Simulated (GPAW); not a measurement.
**Screening of a field by alpha-Ga2Se3 ferroelectric layer monolayer**

Wanted: the out-of-plane polarisability of alpha-Ga2Se3 ferroelectric layer monolayer.

Program: GPAW 26.7.0. Level of theory: GPAW, PAW setups; layer in a repeated cell with vacuum, relaxation of atoms and in-plane cell, in the first sound run; inputs show where later runs differ. Results are calculated unless marked as measured.

## (1) The starting structure

The cell holds 5 atoms: 3 Se and 2 Ga. Its edges and angles: a = 3.840 Å, b = 3.840 Å, c = 20.570 Å, α = 90.0°, β = 90.0°, γ = 120.0°. Vacuum lies along c.

## (2) Relaxing the atoms

Forces are removed first; all later runs use this geometry.

File run.py:

```python
import json
import numpy as np
from ase import Atoms
from ase.filters import FrechetCellFilter
from ase.optimize import BFGS
from gpaw import GPAW, PW

slab = Atoms(
    ['Se', 'Ga', 'Se', 'Ga', 'Se'],
    positions=[
        [0.00000, 0.00000, 7.00000],
        [-0.00000, 2.21703, 8.23952],
        [-0.00000, 2.21703, 10.65952],
        [1.92000, 1.10851, 12.32015],
        [0.00000, 0.00000, 13.57015]],
    cell=[[3.84, 0.0, 0.0], [-1.92, 3.32554, 0.0], [0.0, 0.0, 20.5701]],
    pbc=[True, True, True])

slab.calc = GPAW(mode=PW(600), xc='PBE', kpts={'size': (9, 9, 1), 'gamma': True},
                 occupations={'name': 'fermi-dirac', 'width': 0.05}, nbands='200%',
                 convergence={'density': 1e-05}, maxiter=200,
                 symmetry={'tolerance': 1e-3}, txt='slab.txt')
result = {}
# The in-plane cell is free; stress needs a cell that repeats along all three vectors
path = []
opt = BFGS(FrechetCellFilter(slab, mask=[1, 1, 0, 0, 0, 1]), maxstep=0.2)
opt.attach(lambda: path.append((slab.get_potential_energy(), slab.positions.tolist(), slab.get_forces().tolist())))
result['relaxed'] = bool(opt.run(fmax=0.02, steps=45))
result['path'] = path
result['cell'] = slab.cell.tolist()
print('in-plane lattice', slab.cell.cellpar().round(4)[[0, 1, 5]])
energy = slab.get_potential_energy()
fermi = slab.calc.get_fermi_level()
v = slab.calc.get_electrostatic_potential().mean((0, 1)) - fermi
n = slab.calc.get_pseudo_density().mean((0, 1))
L = slab.cell[2, 2]
z = np.arange(len(v)) * L / len(v)
low, high = slab.positions[:, 2].min(), slab.positions[:, 2].max()
below, above = np.interp([low - 4.8, high + 4.8], z, v)
slopes = [np.interp(x, z, np.gradient(v, z)) for x in (low - 4.8, high + 4.8)]
eps = np.array([[slab.calc.get_eigenvalues(k, s) for k in range(len(slab.calc.get_ibz_k_points()))]
                for s in range(slab.calc.get_number_of_spins())]) - fermi
top, bottom = eps[eps < 0].max(), eps[eps > 0].min()
dipole = slab.get_dipole_moment()[2]
print(f'energy {energy:.4f} eV, Fermi level {fermi:.4f} eV, dipole {dipole:.5f} e A')
print(f'potential 4.8 A off the faces, from the Fermi level: lower {below:.4f} eV, upper {above:.4f} eV')
print(f'slope of the potential there: lower {slopes[0]:.5f}, upper {slopes[1]:.5f} eV/A')
print(f'nearest levels on the mesh: {top:.4f} and {bottom:.4f} eV')
print('magnetic moment', round(slab.get_magnetic_moment(), 3))
result.update(energy=energy, fermi=fermi, dipole=dipole, below=below, above=above, slopes=slopes, edges=[top, bottom],
              z=z.tolist(), v=v.tolist(), n=n.tolist(), positions=slab.positions.tolist(),
              forces=slab.get_forces(apply_constraint=False).tolist(), moments=slab.get_magnetic_moments().tolist())
json.dump(result, open('result.json', 'w'))
```

Launch:

```bash
OMP_NUM_THREADS=1 OPENBLAS_NUM_THREADS=1 python run.py
```

The log of the run:

```text
Step          Energy          fmax
BFGS:    0      -18.827075        0.651035
BFGS:    1      -18.834896        0.561569
BFGS:    2      -18.860385        0.427691
BFGS:    3      -18.863869        0.390264
BFGS:    4      -18.873516        0.234620
BFGS:    5      -18.874738        0.205220
BFGS:    6      -18.878676        0.055712
BFGS:    7      -18.878966        0.052267
BFGS:    8      -18.879180        0.053158
BFGS:    9      -18.879376        0.046619
BFGS:   10      -18.879684        0.032119
BFGS:   11      -18.879847        0.032609
BFGS:   12      -18.879899        0.022128
BFGS:   13      -18.879915        0.011949
in-plane lattice [  3.8425   3.8425 120.    ]
energy -18.8799 eV, Fermi level -0.4203 eV, dipole -0.13471 e A
potential 4.8 A off the faces, from the Fermi level: lower 4.7854 eV, upper 5.2113 eV
slope of the potential there: lower -0.09265, upper -0.09258 eV/A
nearest levels on the mesh: -0.5408 and 0.4213 eV
magnetic moment 0.0
```

Wall time 7.3 min (1 thread of Intel Xeon Platinum 8375C at 2.90GHz (Ice Lake), shared host); peak memory 0.4 GiB.

This step gave:

```
dipole along the normal                    : -0.1347 e·Å
levels nearest the Fermi level on the mesh : -0.5408, 0.4213 eV from the Fermi level
```

The electrostatic potential energy of an electron (without an applied field's), less the Fermi level, planar mean by z:

z (Å), electrostatic potential energy of an electron (without an applied field's), less the Fermi level, planar mean (eV) and a bar from the least value:
```
      0.0        5.0 #############################
      0.5        5.0 #############################
      1.0        4.9 #############################
      1.5        4.9 #############################
      2.0        4.8 #############################
      2.5        4.8 #############################
      3.0        4.7 #############################
      3.5        4.7 #############################
      4.0        4.6 #############################
      4.5        4.6 #############################
      5.0        4.5 #############################
      5.5        4.2 ############################
      6.0        3.0 ##########################
      6.5       -1.9 ###################
      7.0      -14.3 
      7.5      -10.8 #####
      8.0       -9.0 ########
      8.5       -7.7 ##########
      9.0       -0.5 #####################
      9.5        2.2 #########################
     10.0       -0.9 ####################
     10.5      -11.9 ####
     11.0       -7.7 ##########
     11.5       -2.3 ##################
     12.0       -7.0 ###########
     12.5       -7.5 ##########
     13.0       -7.0 ###########
     13.5      -14.3 
     14.0       -3.2 #################
     14.5        3.4 ###########################
     15.0        5.0 #############################
     15.5        5.4 ##############################
     16.0        5.4 ##############################
     16.5        5.4 ##############################
     17.0        5.3 ##############################
     17.5        5.3 ##############################
     18.0        5.2 ##############################
     18.5        5.2 ##############################
     19.0        5.1 ##############################
     19.5        5.1 ##############################
     20.0        5.1 #############################
```

The pseudo valence density, planar mean oscillates, so the rows of the table below give means over windows of 1 Å about each position, cut where the curve ends. Its maxima inside the range that stand out by 2 % of the span (Å: e/Å³): 6.7: 0.293, 7.5: 0.398, 8.7: 0.139, 10.3: 0.291, 11.1: 0.334, 13.0: 0.385, 13.9: 0.294. Its minima: 7.0: 0.198, 8.4: 0.0529, 9.3: 0.108, 10.6: 0.171, 12.2: 0.0518, 13.5: 0.178.

Table of pseudo valence density, planar mean by z; means over each step:

z (Å), pseudo valence density, planar mean (e/Å³) and a bar:
```
        3      0.000 
        4      0.000 
        5      0.005 #
        6      0.092 #########
        7      0.267 ###########################
        8      0.219 ######################
        9      0.119 ############
       10      0.211 #####################
       11      0.270 ###########################
       12      0.143 ##############
       13      0.301 ##############################
       14      0.215 #####################
       15      0.034 ###
       16      0.002 
       17      0.000 
       18      0.000
```

The relaxation lowered the energy of the cell by 0.0528 eV (energies extrapolated to zero smearing; the optimiser's log prints free energies). The largest force left on a free atom is 0.012 eV/Å.

## (3) Plane waves, PBE

The work function is the vacuum plateau of the electrostatic potential less the Fermi level; a dipole layer lets the two faces have plateaus of their own.

This step: GPAW, PAW setups; slab in vacuum (GPAW 26.7.0).

The cell differs from the one that the last finished run ended in (c 20.570 → 20.373 Å).

run.py, as its differences from that of step 2:

```diff
@@ -3,4 +3,2 @@
 from ase import Atoms
-from ase.filters import FrechetCellFilter
-from ase.optimize import BFGS
 from gpaw import GPAW, PW
@@ -11,22 +9,15 @@
         [0.00000, 0.00000, 7.00000],
-        [-0.00000, 2.21703, 8.23952],
-        [-0.00000, 2.21703, 10.65952],
-        [1.92000, 1.10851, 12.32015],
-        [0.00000, 0.00000, 13.57015]],
-    cell=[[3.84, 0.0, 0.0], [-1.92, 3.32554, 0.0], [0.0, 0.0, 20.5701]],
-    pbc=[True, True, True])
+        [0.00000, 2.21846, 8.15283],
+        [0.00000, 2.21846, 10.52632],
+        [1.92124, 1.10922, 12.11846],
+        [-0.00000, 0.00000, 13.37300]],
+    cell=[[3.84247, 0.0, 0.0], [-1.92124, 3.32768, 0.0], [0.0, 0.0, 20.373]],
+    pbc=[True, True, False])
 
-slab.calc = GPAW(mode=PW(600), xc='PBE', kpts={'size': (9, 9, 1), 'gamma': True},
+slab.calc = GPAW(mode=PW(400), xc='PBE', kpts={'size': (9, 9, 1), 'gamma': True},
                  occupations={'name': 'fermi-dirac', 'width': 0.05}, nbands='200%',
                  convergence={'density': 1e-05}, maxiter=200,
+                 poissonsolver={'dipolelayer': 'xy'},
                  symmetry={'tolerance': 1e-3}, txt='slab.txt')
 result = {}
-# The in-plane cell is free; stress needs a cell that repeats along all three vectors
-path = []
-opt = BFGS(FrechetCellFilter(slab, mask=[1, 1, 0, 0, 0, 1]), maxstep=0.2)
-opt.attach(lambda: path.append((slab.get_potential_energy(), slab.positions.tolist(), slab.get_forces().tolist())))
-result['relaxed'] = bool(opt.run(fmax=0.02, steps=45))
-result['path'] = path
-result['cell'] = slab.cell.tolist()
-print('in-plane lattice', slab.cell.cellpar().round(4)[[0, 1, 5]])
 energy = slab.get_potential_energy()
```

The log of the run:

```text
energy -18.8475 eV, Fermi level -0.3771 eV, dipole -0.08084 e A
potential 4.8 A off the faces, from the Fermi level: lower 4.4274 eV, upper 5.5706 eV
slope of the potential there: lower -0.00003, upper 0.00005 eV/A
nearest levels on the mesh: -0.5302 and 0.4103 eV
magnetic moment 0.0
```

Elapsed: 29 s, on 1 thread; peak memory 0.21 GiB.

This step gave:

```yaml
dipole_along_the_normal: -0.08084 e·Å
levels_nearest_the_fermi_level_on_the_mesh: -0.5302, 0.4103 eV from the Fermi level
upper_work_function: 5.571 eV
lower_work_function: 4.427 eV
upper_ionisation_energy: 6.101 eV
```

The electrostatic potential energy of an electron (without an applied field's), less the Fermi level, planar mean oscillates, so the rows of the table below give means over windows of 1.8 Å about each position, cut where the curve ends. Its maxima inside the range that stand out by 2 % of the span (Å: eV): 7.6: -8.22, 9.4: 2.16, 11.4: -2.23, 12.6: -5.81. Its minima: 7.0: -15.9, 8.1: -9.81, 10.5: -13.6, 12.1: -8.72, 13.4: -14.4.

Electrostatic potential energy of an electron (without an applied field's), less the Fermi level, planar mean against z; means over each step:

```csv
z (Å),"electrostatic potential energy of an electron (without an applied field's), less the Fermi level, planar mean (eV)"
0.90,4.49
2.70,4.43
4.50,4.36
6.30,-3.69
8.10,-7.34
9.90,-3.89
11.70,-5.73
13.50,-6.39
15.30,5.19
17.10,5.57
18.90,5.57
```

The pseudo valence density, planar mean oscillates, so the rows of the table below give means over windows of 0.5 Å about each position, cut where the curve ends. Its maxima inside the range that stand out by 2 % of the span (Å: e/Å³): 6.58: 0.296, 7.43: 0.399, 8.70: 0.142, 10.19: 0.289, 11.04: 0.331, 12.95: 0.383, 13.79: 0.292. Its minima: 7.00: 0.187, 8.28: 0.0530, 9.13: 0.108, 10.61: 0.195, 12.10: 0.0494, 13.37: 0.178.

Table of pseudo valence density, planar mean by z; means over each step:

z (Å), pseudo valence density, planar mean (e/Å³) and a bar:
```
      3.0      0.000 
      3.5      0.000 
      4.0      0.000 
      4.5      0.001 
      5.0      0.006 #
      5.5      0.028 ##
      6.0      0.111 #########
      6.5      0.250 #####################
      7.0      0.245 #####################
      7.5      0.352 ##############################
      8.0      0.154 #############
      8.5      0.107 #########
      9.0      0.120 ##########
      9.5      0.140 ############
     10.0      0.247 #####################
     10.5      0.229 ####################
     11.0      0.306 ##########################
     11.5      0.221 ###################
     12.0      0.100 #########
     12.5      0.242 #####################
     13.0      0.333 ############################
     13.5      0.237 ####################
     14.0      0.221 ###################
     14.5      0.077 #######
     15.0      0.020 ##
     15.5      0.004 
     16.0      0.001 
     16.5      0.000 
     17.0      0.000 
     17.5      0.000
```

The layer is gapped, so the Fermi level lies somewhere inside the gap, set by smearing and numerics, and these work functions are no property of the material; the band edges below the vacuum level are. The potential is flat to 4.9e-5 eV/Å where it is read, so the vacuum is wide enough.

## (4) Field on

A uniform field along the normal polarises the slab; the atoms stay fixed, so this is the electronic response alone.

run.py, as its differences from that of step 3:

```diff
@@ -4,2 +4,3 @@
 from gpaw import GPAW, PW
+from gpaw.external import ConstantElectricField
 
@@ -20,2 +21,3 @@
                  poissonsolver={'dipolelayer': 'xy'},
+                 external=ConstantElectricField(-0.2, [0, 0, 1]),
                  symmetry={'tolerance': 1e-3}, txt='slab.txt')
```

The log of the run:

```text
energy -18.8753 eV, Fermi level -0.3757 eV, dipole -0.19712 e A
potential 4.8 A off the faces, from the Fermi level: lower 3.6050 eV, upper 6.3949 eV
slope of the potential there: lower 0.00002, upper 0.00011 eV/A
nearest levels on the mesh: -0.5547 and 0.4359 eV
magnetic moment 0.0
```

The job ended after 58 s (1 thread; peak memory 0.3 GiB).

Numbers from this step:

```yaml
dipole_along_the_normal: -0.1971 e·Å
levels_nearest_the_fermi_level_on_the_mesh: -0.5547, 0.4359 eV from the Fermi level
potential_below_the_slab_the_applied_field_s_own_ramp_left_out: 3.605 eV from the Fermi level
potential_above_the_slab_the_applied_field_s_own_ramp_left_out: 6.395 eV from the Fermi level
```

The electrostatic potential energy of an electron (without an applied field's), less the Fermi level, planar mean oscillates, so the rows of the table below give means over windows of 1 Å about each position, cut where the curve ends. Its maxima inside the range that stand out by 2 % of the span (Å: eV): 7.6: -8.69, 9.4: 2.00, 11.4: -2.01, 12.7: -5.36, 18.1: 6.40. Its minima: 7.0: -16.5, 8.1: -10.2, 10.5: -13.5, 12.1: -8.37, 13.4: -13.8.

Electrostatic potential energy of an electron (without an applied field's), less the Fermi level, planar mean against z; means over each step:

```csv
z (Å),"electrostatic potential energy of an electron (without an applied field's), less the Fermi level, planar mean (eV)"
0,4.13
1,3.61
2,3.61
3,3.60
4,3.60
5,3.46
6,0.652
7,-12.4
8,-9.08
9,-0.514
10,-4.27
11,-6.45
12,-6.40
13,-9.06
14,-1.46
15,5.88
16,6.37
17,6.39
18,6.39
19,6.39
20,6.22
```

The dipole is now -0.197 e Å, against -0.081 in the run without a field.

## (5) In a field

run.py, as its differences from that of step 4:

```diff
@@ -21,3 +21,3 @@
                  poissonsolver={'dipolelayer': 'xy'},
-                 external=ConstantElectricField(-0.2, [0, 0, 1]),
+                 external=ConstantElectricField(-0.1, [0, 0, 1]),
                  symmetry={'tolerance': 1e-3}, txt='slab.txt')
```

The log of the run:

```text
energy -18.8585 eV, Fermi level -0.3758 eV, dipole -0.13896 e A
potential 4.8 A off the faces, from the Fermi level: lower 4.0152 eV, upper 5.9819 eV
slope of the potential there: lower -0.00001, upper 0.00008 eV/A
nearest levels on the mesh: -0.5427 and 0.4232 eV
magnetic moment 0.0
```

The job ended after 60 s (1 thread; peak memory 0.3 GiB).

This step gave:

```yaml
dipole_along_the_normal: -0.1390 e·Å
levels_nearest_the_fermi_level_on_the_mesh: -0.5427, 0.4232 eV from the Fermi level
potential_below_the_slab_the_applied_field_s_own_ramp_left_out: 4.015 eV from the Fermi level
potential_above_the_slab_the_applied_field_s_own_ramp_left_out: 5.982 eV from the Fermi level
```

Table of electrostatic potential energy of an electron (without an applied field's), less the Fermi level, planar mean by z:

```csv
z (Å),"electrostatic potential energy of an electron (without an applied field's), less the Fermi level, planar mean (eV)"
0.0,5.00
0.5,4.02
1.0,4.02
1.5,4.02
2.0,4.02
2.5,4.02
3.0,4.02
3.5,4.01
4.0,4.01
4.5,3.99
5.0,3.91
5.5,3.53
6.0,1.85
6.5,-4.82
7.0,-16.2
7.5,-9.35
8.0,-9.79
8.5,-6.01
9.0,0.462
9.5,1.96
10.0,-2.98
10.5,-13.5
11.0,-5.12
11.5,-2.71
12.0,-8.05
12.5,-6.30
13.0,-8.68
13.5,-12.5
14.0,-0.332
14.5,4.45
15.0,5.63
15.5,5.90
16.0,5.96
16.5,5.98
17.0,5.98
17.5,5.98
18.0,5.98
18.5,5.98
19.0,5.98
19.5,5.98
20.0,5.90
```

The dipole is now -0.139 e Å, against -0.081 in the run without a field.

## (6) Field on

run.py, as its differences from that of step 5:

```diff
@@ -21,3 +21,3 @@
                  poissonsolver={'dipolelayer': 'xy'},
-                 external=ConstantElectricField(-0.1, [0, 0, 1]),
+                 external=ConstantElectricField(-0.05, [0, 0, 1]),
                  symmetry={'tolerance': 1e-3}, txt='slab.txt')
```

The log of the run:

```text
energy -18.8522 eV, Fermi level -0.3763 eV, dipole -0.10988 e A
potential 4.8 A off the faces, from the Fermi level: lower 4.2210 eV, upper 5.7761 eV
slope of the potential there: lower -0.00002, upper 0.00006 eV/A
nearest levels on the mesh: -0.5365 and 0.4168 eV
magnetic moment 0.0
```

Wall time 61 s (1 thread); peak memory 0.3 GiB.

(Continued in part 2 of 2.)

[Logs are printed without paths, hosts, clocks, repeated set-up lines and the standing remarks that a program may print on its own settings, such as how far it seeks lower states.]

[Hosts, paths, dates, database ids (printed as entryN), source tags and the programs' standing remarks are cut or masked in the printed files.]
